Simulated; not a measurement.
# 1T-CaI2 monolayer: dipole of the cell against applied field, fitted and tested on a withheld row

System: 1T-CaI2 monolayer, 2 I and 1 Ca in the cell. Cell as run: a = 4.493, b = 4.493, c = 21.537 Å, angles 90.0, 90.0, 120.0°, 3 atoms. From the study “1T-CaI2 monolayer in a perpendicular field”.

Method: plane-wave DFT, r2SCAN-D4, built-in PAW; response to a field along the normal, atoms held. The program's warnings: xc potential rough in thin density. Semilocal functionals give gaps that are too small, and excitons are not included. Spin-orbit coupling is left out, which matters for the bands of elements this heavy.

The table, with one value held back:

| applied field (V/Å) | dipole of the cell (e·Å) |
| --- | --- |
| -0.2 | ? |
| -0.1 | -0.0484 |
| 0 | 0.0000 |
| 0.1 | 0.0484 |
| 0.2 | 0.0968 |
| 0.35 | 0.1695 |

What dipole of the cell should the row at applied field = -0.2 V/Å hold? Fit a suitable law to the other rows.

**Law.** In a weak field the induced dipole is proportional to the field, so the points should lie on a straight line whose intercept is the permanent dipole. In symbols, p = c0 + c1 F, with dipole of the cell in e·Å.

**Fit.** Least squares on 5 rows: the means are 0.11 for F and 0.05326 for the value; the sums about the means are Sxx = 0.122 and Sxy = 0.059072. So c1 = Sxy/Sxx = 0.484197 and c0 = 0.05326 − c1 × 0.11 = -1.6393e-6.

| applied field (V/Å) | computed | fit | computed − fit |
| --- | --- | --- | --- |
| -0.1 | -0.0484 | -0.04842 | 0.00002 |
| 0 | 0.0000 | 0.00000 | 0.00000 |
| 0.1 | 0.0484 | 0.04842 | -0.00002 |
| 0.2 | 0.0968 | 0.09684 | -0.00004 |
| 0.35 | 0.1695 | 0.16947 | 0.00003 |

The slope, 0.484 e Å²/V, is the response of the cell; times 14.40 eV Å it is a polarisability volume α of 6.97 Å³. Over the cell's area of 17.49 Å², 4πα/A = 5.01 Å, which in a slab model is d (1 − 1/ε).

**Prediction.** At applied field = -0.2 V/Å the law predicts -0.09684 e·Å. The computed value is -0.0968 e·Å, within one unit of its last digit of the prediction. The row lies beyond the fitted rows, so this is an extrapolation. The miss is of the size of the rounding of the printed values.

Wall times in the study that this comes from, which may hold more runs than are used here (r2SCAN-D4, CaI2, 3 atoms, k-mesh 12×12×1, cutoff 500 eV), all on 4 threads of Intel Xeon Platinum 8488C (Sapphire Rapids), shared host:

| run | runs | wall time |
| --- | --- | --- |
| SCF, bands and DOS | 2 | 18 to 19 s each |
| SCF and bands | 4 | 14 to 15 s each |

[Hosts, paths, dates, database ids (printed as entryN), source tags and the programs' standing remarks are cut or masked in the printed files.]

[Maps of the electrostatic potential energy from the program leave out the sawtooth potential of an applied field or a dipole correction, so their vacuum need not be flat; planar profiles and work functions include it.]
